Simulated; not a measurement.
## Stack of 1T-ZnBr2 under alpha-Ga2S3 ferroelectric layer, shifted by a third of the diagonal in a perpendicular field

What dipole does a perpendicular field induce in the stack of 1T-ZnBr2 under alpha-Ga2S3 ferroelectric layer, shifted by a third of the diagonal, and does the gap follow? A positive field points along +c.

Program: an electronic-structure code. Level of theory: plane-wave DFT, PBE-D3(BJ), built-in PAW. Results are calculated unless marked as measured.

### Step 1. The starting structure

The cell holds 8 atoms: 2 Br, 1 Zn, 3 S and 2 Ga. Its edges and angles: a = 3.482 Å, b = 3.482 Å, c = 55.231 Å, α = 90.0°, β = 90.0°, γ = 120.0°. Regions: layer 1: 1T-ZnBr2, 3 atoms (2 Br and 1 Zn); layer 2: alpha-Ga2S3 ferroelectric layer, 5 atoms (3 S and 2 Ga). Vacuum lies along c.

### Step 2. Relaxation

The starting cell is a guess, so the in-plane lattice and the atoms are relaxed first, with the slab cut off from its images along the normal.

File input.yaml:

```yaml
crystal:
  lattice:
    - [3.482297, 0.0, 0.0]
    - [-1.7411485, 3.0157576655, 0.0]
    - [0.0, 0.0, 55.230918257]
  atoms:
    - { symbol: Br, position: [0.6666666667, 0.3333333333, 0.3901800057] }
    - { symbol: Zn, position: [0.0, 0.0, 0.4157692306] }
    - { symbol: Br, position: [0.3333333333, 0.6666666667, 0.4413584554] }
    - { symbol: S, position: [0.3333333333, 0.6666666667, 0.4974864376] }
    - { symbol: Ga, position: [0.6666666667, 0.3333333333, 0.5179008116] }
    - { symbol: S, position: [0.6666666667, 0.3333333333, 0.5590009792] }
    - { symbol: Ga, position: [0.0, 0.0, 0.5871877434] }
    - { symbol: S, position: [0.3333333333, 0.6666666667, 0.6098199943] }
  periodic: [true, true, false]
kpoints:
  mp_grid: { grid: [12, 12, 1] }
hamiltonian:
  xc: pbe
  dispersion: d3bj
scf:
  occupations: { method: fermi_dirac, width: 0.05 }
  convergence: { dr2_threshold: 1.0e-09 }
relax:
  f_tol: 0.004
  max_steps: 90
  cell: {}
output:
  write_potential: true
  write_density: true
  volumetric_format: npy
```

On the command line:

```
dft run input.yaml --threads 4 --pin off --max-ram 8192MiB --backend cpu --events-out ev --progress --plain --runs-dir out
```

Numbers of over 12 decimals in the logs are rounded to 6 here.

The program printed:

```text
Warning: relax.cell: scf.convergence.dr2_threshold = 1e-9 eV is looser than the 1.63339461282e-10 eV advised for a relaxation that steers and ends on the stress (1e-10 eV for each atom of the cell: 8, times the square of relax.cell.stress_2d_tol = 0.05 N/m over 22.1 Å (the atoms' height at the walk's start and 5 Å past either face), 2.259e-2 GPa, over a crystal's default 0.05). What an SCF threshold leaves in a stress goes as its square root, and in the free energy as the threshold itself, and one threshold admits the most on a small cell: [figures from the program's tests cut] Set scf.convergence.dr2_threshold to 1.63339461282e-10 eV or tighter. [rest of the remark cut]
Engine: dft, aarch64-unknown-linux-gnu
Pseudopotentials: kind: paw
Pseudopotential: Br, paw, valence charge 7, recommended cutoff 420 eV (normal), Br.paw
Pseudopotential: Zn, paw, valence charge 12, recommended cutoff 420 eV (normal), Zn.paw
Pseudopotential: S, paw, valence charge 6, recommended cutoff 420 eV (normal), S.paw
Pseudopotential: Ga, paw, valence charge 13, recommended cutoff 420 eV (normal), Ga.paw
Functional definition: PBE
  parameter kappa = 0.804
  parameter beta = 0.066725
  exchange = pbe_x(kappa = kappa, mu = beta*pi^2/3)
  correlation = pbe_c(beta = beta)
Crystal: 8 atoms, lattice volume = 580.022 Å³
Basis set: ecut = 420 eV, 11315 PW (Γ), exchange–correlation on 48×48×750 points (8 copies of the dense FFT grid, shifted against one another)
Bands: 43, of which v1, the nominal top of the filled ones, is band 35 counted from 1 (34 counted from 0)
Symmetry: 6 space group operations
Space group: P3m1 (ITA 156), of the structure as read, at distance tolerance 8.3e-5 Å
k-points: 19 of 144 (time reversal used)
Non-local potential: Br, projectors of the file, l = 0: 2, l = 1: 2, l = 2: 2
Non-local potential: Zn, projectors of the file, l = 0: 2, l = 1: 2, l = 2: 3, l = 3: 1
Non-local potential: S, projectors of the file, l = 0: 2, l = 1: 2, l = 2: 2
Non-local potential: Ga, projectors of the file, l = 0: 2, l = 1: 2, l = 2: 3, l = 3: 1
PAW form: soft (Blöchl's): semilocal exchange-correlation on the pseudo side does not see the compensation charge
PAW one-centre angular grid: Br, 110 points (default); XC on 64 Gauss nodes
PAW one-centre angular grid: Zn, 590 points (default); XC on 64 Gauss nodes
PAW one-centre angular grid: S, 110 points (default); XC on 64 Gauss nodes
PAW one-centre angular grid: Ga, 590 points (default); XC on 64 Gauss nodes
Initial density: superposition of atomic densities (neutral atoms: chi_scale 0, normalization atom), corrected by the library's trained network
Initial wavefunctions: pseudopotential atomic-orbital guess
Functional: x = pbe(κ = 0.804, μ = 0.219515), c = pbe(β = 0.066725)
SCF iter   1: F=—  HF=-19164.219834 eV  |F-HF|=—  |Δ(HF+E_count)|=         —  Δρ=1.21e-3  dr2=1.90e-1  ethr=1.77e-3  ⟨swp⟩=18.4  Hψ=6469  notcnv=0  defer=11
preconditioner: auto → Resta (q_TF=auto, 1.918 Å⁻¹)  ε∞=2.0  [insulator: Δε(μ)=1.571 eV  Ē_g=13.056 eV  σ=0.050 eV  W_gap=1.00  n_scr=32 (ndim 8)  ℏωp=12.9 eV  f_vac=0.714  D(μ)=0.00/eV (n_scr^D=0)  ε∞_Penn≈2.0  vacuum switching on, ρ_ref=1.2e-2 e/Å³]
SCF iter   2: F=—  HF=-19164.234612 eV  |F-HF|=—  |Δ(HF+E_count)|=   1.48e-2  Δρ=2.32e-3  dr2=4.82e-1  ethr=2.72e-4  ⟨swp⟩=4.8  Hψ=1693  notcnv=0  defer=46  recentre
SCF iter   3: F=—  HF=-19164.196825 eV  |F-HF|=—  |Δ(HF+E_count)|=   3.78e-2  Δρ=5.89e-4  dr2=2.83e-2  ethr=2.72e-4  ⟨swp⟩=4.1  Hψ=1273  notcnv=0  defer=37
SCF iter   4: F=—  HF=-19164.193524 eV  |F-HF|=—  |Δ(HF+E_count)|=   3.30e-3  Δρ=3.33e-4  dr2=1.76e-3  ethr=4.04e-5  ⟨swp⟩=1.8  Hψ=1152  notcnv=0  defer=44
SCF iter   5: F=—  HF=-19164.193535 eV  |F-HF|=—  |Δ(HF+E_count)|=   1.12e-5  Δρ=1.63e-4  dr2=2.75e-4  ethr=2.51e-6  ⟨swp⟩=3.1  Hψ=1931  notcnv=0  defer=44
SCF iter   6: F=—  HF=-19164.193587 eV  |F-HF|=—  |Δ(HF+E_count)|=   5.13e-5  Δρ=1.03e-4  dr2=2.62e-4  ethr=3.93e-7  ⟨swp⟩=2.8  Hψ=1613  notcnv=0  defer=44
SCF iter   7: F=—  HF=-19164.193535 eV  |F-HF|=—  |Δ(HF+E_count)|=   5.13e-5  Δρ=3.54e-5  dr2=4.87e-5  ethr=3.74e-7  ⟨swp⟩=2.9  Hψ=1584  notcnv=0  defer=44
SCF iter   8: F=—  HF=-19164.193399 eV  |F-HF|=—  |Δ(HF+E_count)|=   1.36e-4  Δρ=1.06e-5  dr2=1.73e-6  ethr=6.95e-8  ⟨swp⟩=2.4  Hψ=1348  notcnv=0  defer=44
SCF iter   9: F=—  HF=-19164.193370 eV  |F-HF|=—  |Δ(HF+E_count)|=   2.91e-5  Δρ=3.73e-6  dr2=1.74e-7  ethr=2.48e-9  ⟨swp⟩=3.1  Hψ=1841  notcnv=0  defer=51
SCF iter  10: F=—  HF=-19164.193370 eV  |F-HF|=—  |Δ(HF+E_count)|=   9.38e-8  Δρ=1.50e-6  dr2=1.69e-8  ethr=2.49e-10  ⟨swp⟩=3.1  Hψ=1589  notcnv=0  defer=51
SCF iter  11: F=—  HF=-19164.193370 eV  |F-HF|=—  |Δ(HF+E_count)|=   2.68e-8  Δρ=7.78e-7  dr2=4.20e-9  ethr=2.42e-11  ⟨swp⟩=3.0  Hψ=1737  notcnv=0  defer=51
SCF iter  12: F=-19164.193370 eV  HF=-19164.193370 eV  |F-HF|=4.69e-10  |Δ(HF+E_count)|=   3.94e-9  Δρ=2.64e-7  dr2=8.91e-10  ethr=1.43e-12  ⟨swp⟩=9.6  Hψ=7686  notcnv=0
SCF 1 converged in 12 iterations: F = -19164.193370 eV  dr2 = 8.91e-10
  greatest PAW one-centre occupation: 0.996 electrons in one spin orbital (limit 2), on the Ga atom at site 6 (counted from 0), in its partial waves of l = 2
relax step   1: F+E_penalty+E_count = -19164.19337006 eV  Δ(F+E_penalty+E_count) = +0.000e0 eV  max|allowed force component| = 1.707e0 eV/Å  Δτ_max = 0.0000 Å  P = +14.002 N/m  Ω = 580.022 Å³  fix = [c, alpha, beta]  reactions: c +0.000 N/m  (12 SCF iters, accepted)
Crystal: 8 atoms, lattice volume = 611.136 Å³
Basis set: ecut = 420 eV, 11759 PW (Γ), exchange–correlation on 48×48×750 points (8 copies of the dense FFT grid, shifted against one another)
Initial density: handed on by an earlier stage of this run
Initial wavefunctions: those handed on with the density
iter 1 solved again at ethr=1.58e-4 eV; its pass at ethr=3.10e-3 eV (dr2=1.10e-1 eV) is discarded
SCF iter   1: F=—  HF=-19164.854052 eV  |F-HF|=—  |Δ(HF+E_count)|=         —  Δρ=5.27e-3  dr2=1.11e-1  ethr=1.58e-4  ⟨swp⟩=2.8  Hψ=6584  notcnv=0
preconditioner: auto → Resta (q_TF=auto, 1.901 Å⁻¹)  ε∞=2.0  [insulator: Δε(μ)=1.553 eV  Ē_g=12.888 eV  σ=0.050 eV  W_gap=1.00  n_scr=32 (ndim 8)  ℏωp=12.6 eV  f_vac=0.713  D(μ)=0.00/eV (n_scr^D=0)  ε∞_Penn≈2.0  vacuum switching on, ρ_ref=1.2e-2 e/Å³]
SCF iter   2: F=—  HF=-19164.836446 eV  |F-HF|=—  |Δ(HF+E_count)|=   1.76e-2  Δρ=2.70e-3  dr2=3.60e-2  ethr=1.58e-4  ⟨swp⟩=4.1  Hψ=1412  notcnv=0  defer=6
SCF iter   3: F=—  HF=-19164.839783 eV  |F-HF|=—  |Δ(HF+E_count)|=   3.34e-3  Δρ=1.17e-3  dr2=6.58e-2  ethr=5.14e-5  ⟨swp⟩=2.9  Hψ=1627  notcnv=0  defer=46
[...]
relax step   8: F+E_penalty+E_count = -19164.96921092 eV  Δ(F+E_penalty+E_count) = +2.959e-6 eV  max|allowed force component| = 1.375e-2 eV/Å  Δτ_max = 0.0036 Å  P = +0.005 N/m  Ω = 635.408 Å³  energy of the carried Pulay correction = -4.436e-3 eV  fix = [c, alpha, beta]  reactions: c +0.000 N/m  (7 SCF iters, accepted)
[...]
relax step   9: F+E_penalty+E_count = -19164.96922205 eV  Δ(F+E_penalty+E_count) = -1.113e-5 eV  max|allowed force component| = 8.733e-4 eV/Å  Δτ_max = 0.0023 Å  P = -0.003 N/m  Ω = 635.389 Å³  energy of the carried Pulay correction = -4.435e-3 eV  fix = [c, alpha, beta]  reactions: c -0.000 N/m  (7 SCF iters, accepted)
Basis set: ecut = 420 eV, 12209 PW (Γ), exchange–correlation on 50×50×750 points (8 copies of the dense FFT grid, shifted against one another)
Initial wavefunctions: pseudopotential atomic-orbital guess (no wavefunctions were taken with the density)
iter 1 solved again at ethr=4.53e-6 eV; its pass at ethr=3.10e-3 eV (dr2=3.17e-3 eV) is discarded
SCF iter   1: F=—  HF=-19164.954268 eV  |F-HF|=—  |Δ(HF+E_count)|=         —  Δρ=3.67e-4  dr2=2.36e-5  ethr=4.53e-6  ⟨swp⟩=3.9  Hψ=8932  notcnv=0
eigensolver tolerance schedule: the retry pair's looser diagonalisation over-reported the residual by 133.25 of it (diagonalisation noise at 0.24 of the residual, at the tolerance the schedule requests for it); recorded, not acted on — ethr = c·dr2/N_el stays at c = 1.0e-1
preconditioner: auto → Resta (q_TF=auto, 1.889 Å⁻¹)  ε∞=1.9  [insulator: Δε(μ)=1.650 eV  Ē_g=12.743 eV  σ=0.050 eV  W_gap=1.00  n_scr=32 (ndim 8)  ℏωp=12.3 eV  f_vac=0.706  D(μ)=0.00/eV (n_scr^D=0)  ε∞_Penn≈1.9  vacuum switching on, ρ_ref=1.2e-2 e/Å³]
SCF iter   2: F=—  HF=-19164.967521 eV  |F-HF|=—  |Δ(HF+E_count)|=   1.33e-2  Δρ=1.92e-4  dr2=1.83e-5  ethr=3.38e-8  ⟨swp⟩=3.4  Hψ=2172  notcnv=0
SCF iter   3: F=—  HF=-19164.972156 eV  |F-HF|=—  |Δ(HF+E_count)|=   4.63e-3  Δρ=7.53e-5  dr2=1.36e-5  ethr=2.62e-8  ⟨swp⟩=2.2  Hψ=1327  notcnv=0
SCF iter   4: F=—  HF=-19164.973314 eV  |F-HF|=—  |Δ(HF+E_count)|=   1.16e-3  Δρ=1.82e-5  dr2=1.12e-5  ethr=1.95e-8  ⟨swp⟩=2.7  Hψ=1242  notcnv=0
SCF iter   5: F=—  HF=-19164.973381 eV  |F-HF|=—  |Δ(HF+E_count)|=   6.62e-5  Δρ=5.64e-6  dr2=2.02e-7  ethr=1.61e-8  ⟨swp⟩=1.8  Hψ=912  notcnv=0
SCF iter   6: F=—  HF=-19164.973364 eV  |F-HF|=—  |Δ(HF+E_count)|=   1.68e-5  Δρ=2.34e-6  dr2=1.45e-8  ethr=2.89e-10  ⟨swp⟩=3.0  Hψ=1860  notcnv=0
SCF iter   7: F=—  HF=-19164.973365 eV  |F-HF|=—  |Δ(HF+E_count)|=   1.71e-6  Δρ=9.92e-7  dr2=3.97e-9  ethr=2.07e-11  ⟨swp⟩=3.0  Hψ=1928  notcnv=0
iter 8 met the thresholds in force, and the SCF goes on: an eigenvalue changes by 1.24 meV, over its tolerance of 1.16 meV (output.eigenvalues, Limitations)
SCF iter   8: F=-19164.973367 eV  HF=-19164.973366 eV  |F-HF|=5.82e-7  |Δ(HF+E_count)|=   8.73e-7  Δρ=4.80e-7  dr2=7.63e-10  ethr=1.43e-12  ⟨swp⟩=16.0  Hψ=7932  notcnv=0
SCF iter   9: F=-19164.973367 eV  HF=-19164.973367 eV  |F-HF|=9.20e-8  |Δ(HF+E_count)|=   4.91e-7  Δρ=1.41e-7  dr2=1.10e-10  ethr=1.09e-12  ⟨swp⟩=9.5  Hψ=5999  notcnv=0
SCF 10 converged in 9 iterations: F = -19164.973367 eV  dr2 = 1.10e-10
relax step  10: F+E_penalty+E_count = -19164.97336691 eV  Δ(F+E_penalty+E_count) = -4.145e-3 eV  max|allowed force component| = 1.636e-3 eV/Å  Δτ_max = 0.0000 Å  P = -0.003 N/m  Ω = 635.389 Å³  fix = [c, alpha, beta]  reactions: c -0.000 N/m  stress off target by 3.03e-3 N/m on what of the cell is left free  SCF on the basis re-selected at this cell (its energy is not comparable with the rows above)  (9 SCF iters)
basis re-selected at this cell: Δ(F+E_penalty+E_count) = -4.145e-3 eV, ΔP = +0.000 N/m vs the last step (what re-selecting the basis moved, of the pressure what is left beyond the Pulay correction that the steps carried, after the strain that the cell walked since its last selection, with what the two solves' SCF thresholds leave and, on support functions, any second-order correction that the steps lacked; it is no measure of the basis error at this ecutwfc). The dense FFT grid was sized anew with the basis: this SCF ran on 25×25×375 points, the steps before it on 24×24×375, so part of this shift can come from that change (see relax.cell in the input reference). [rest of the remark cut]
WARN: The output density's exchange-correlation potential varies sharply where the density is thin. Do not read a vacuum level from v_tot or v_xc, or from such a field of the output density. On a cell that repeats whose density bears no net charge and no dipole along the vacuum's axis use v_es (v_loc + v_h of the components); under efield.dipole_correction with no amplitude use v_es + v_field, which holds any externa [...]
SCF converged after 9 iterations
an eigenvalue changed by more than its tolerance at an iteration that met the thresholds in force, so the SCF went on 1 time: the last check found none over its tolerance
Free energy (F): -19164.973367 eV
Harris-Foulkes:  -19164.973367 eV  (|F-HF|=9.20e-8)
Internal energy: -19164.973367 eV  (E = F + TS)
E sigma→0 (E₀):  -19164.973367 eV
Fermi energy:    -5.273628 eV
--- Per-component energies (eV) ---
  E_band       = -1013.811332
  E_kinetic    = 948.261980
  E_local      = -345156.055615  (includes V_loc(G=0)·N_el)
  E_nonlocal   = 1700.479835
  E_hartree    = 171701.932146
  E_xc         = -1091.999848
  E_vxc        = -632.957695  (∫ρ·V_xc dr)
  E_paw        = -12111.547307  (= ΣΔE_a)
  E_vpaw       = -1277.400989  (= ΣTr[D̂ρ^β])
  E_aug_tail   = -0.000595  (compensation charges beyond the density's cutoff)
  E_ewald      = 164845.938926
  E_disp       = -1.982890  (pairwise vdW)
  E_smearing   = -0.000000  (= −TS)
  E_closure    = -0.000000  (closes the sum)
  Σ components = -19164.973367   (vs F -19164.973367, Δ=0.00e0)
--- Forces (eV/Å), atoms counted from 1 ---
  atom   1  Br     0.00000000    -0.00000000     0.00163597
  atom   2  Zn    -0.00000000     0.00000000    -0.00086495
  atom   3  Br     0.00000000     0.00000000    -0.00082522
  atom   4  S      0.00000000    -0.00000000     0.00042082
  atom   5  Ga     0.00000000     0.00000000     0.00029526
  atom   6  S      0.00000000    -0.00000000     0.00033787
  atom   7  Ga     0.00000000    -0.00000000     0.00029400
  atom   8  S      0.00000000     0.00000000    -0.00129762
  max |Σ_I F_I| component: 3.88e-6 eV/Å
--- 2D stress c σ (N/m, compression-positive) ---
       -0.003027      -0.000000      -0.000000
       -0.000000      -0.003027      -0.000000
       -0.000000      -0.000000      -0.000000
  P = ½ c Tr σ = -0.0030 N/m
--- Band table (eV; the first three rows and the last of 19) ---
  k-point 0: bands = [... 31 lower, -6.4787, -6.4787, -6.3794, -6.3794, -4.5069, -3.6731, -3.2041, -1.8244, ... 4 higher]
  k-point 1: bands = [... 31 lower, -6.9767, -6.7816, -6.5108, -6.2142, -4.1134, -3.4011, -2.8948, -1.5054, ... 4 higher]
  k-point 2: bands = [... 31 lower, -7.2542, -7.1974, -6.8378, -6.1574, -3.5789, -2.9974, -2.7200, -1.7714, ... 4 higher]
  k-point 18: bands = [... 31 lower, -8.3402, -8.1750, -7.9699, -6.4542, -3.5525, -3.3077, -2.8020, -1.3440, ... 4 higher]
  the weakly bound empty levels are not read free of the cell's end (no_gap_told)
--- Relaxed structure (9 steps of the walk, 8 accepted, 1 SCFs on fresh bases) ---
  F+E_penalty+E_count = -19164.97336691 eV   max|allowed force component| = 1.636e-3 eV/Å   (the final SCF, on the basis selected at the relaxed cell)
  cell:  # Å, volume = 635.3894 Å³
    - [3.644715, 0, 0]
    - [-1.822357, 3.156416, 0]
    - [0, 0, 55.230918257]
  atoms:
    - { symbol: Br, position: [0.666667, 0.333333, 0.381073] }
    - { symbol: Zn, position: [0, 0, 0.408753] }
    - { symbol: Br, position: [0.333333, 0.666667, 0.436406] }
    - { symbol: S, position: [0.333333, 0.666667, 0.504343] }
    - { symbol: Ga, position: [0.666667, 0.333333, 0.523154] }
    - { symbol: S, position: [0.666667, 0.333333, 0.563064] }
    - { symbol: Ga, position: [0, 0, 0.590706] }
    - { symbol: S, position: [0.333333, 0.666667, 0.611204] }
```

Elapsed: 3.1 min, on 4 threads of Arm Neoverse V1, shared host; peak memory 1.2 GiB; 12 min of CPU time.

Relaxation path:

```csv
step,energy less that of the first step (eV),largest force component (eV/Å),volume (Å³)
1,0.0000,1.7066,580.02
2,-0.6406,0.4488,611.14
3,-0.7550,0.2013,625.67
4,-0.6955,1.0194,643.05
5,-0.7739,0.0793,636.49
6,-0.7755,0.0713,634.92
7,-0.7758,0.0098,635.16
8,-0.7758,0.0137,635.41
9,-0.7759,0.0009,635.39
10*,-0.7800,0.0016,635.39
```

Relaxation steps marked * repeat the geometry before them on a plane-wave basis chosen anew for their cell, so energy and pressure can jump there. Relaxation step 4 was tried and not accepted.

The run keeps the 6 symmetry operations that it works with, so distortions that break them were not tested.

```csv
cell as run,before,after,change
a (Å),3.482,3.645,+4.7 %
b (Å),3.482,3.645,+4.7 %
```

The atoms that moved most (Å, along periodic axes as changes of fractional coordinates times the final cell, across vacuum about the mean position):

```csv
atom,dx,dy,dz,length
Br1,0.000,0.000,-0.503,0.503
Zn2,0.000,0.000,-0.387,0.387
S4,0.000,0.000,0.379,0.379
Ga5,0.000,0.000,0.290,0.290
Br3,0.000,0.000,-0.274,0.274
S6,0.000,0.000,0.224,0.224
Ga7,0.000,0.000,0.194,0.194
S8,0.000,0.000,0.076,0.076
```

The lattice constant a goes from 3.482 to 3.645 Å.

(Part 1 of 2 ends here.)

[Logs are printed without paths, hosts, clocks, repeated set-up lines and the standing remarks that a program may print on its own settings, such as how far it seeks lower states.]

[Hosts, paths, dates, database ids (printed as entryN), source tags and the programs' standing remarks are cut or masked in the printed files.]

[Maps of the electrostatic potential energy from the program leave out the sawtooth potential of an applied field or a dipole correction, so their vacuum need not be flat; planar profiles and work functions include it.]
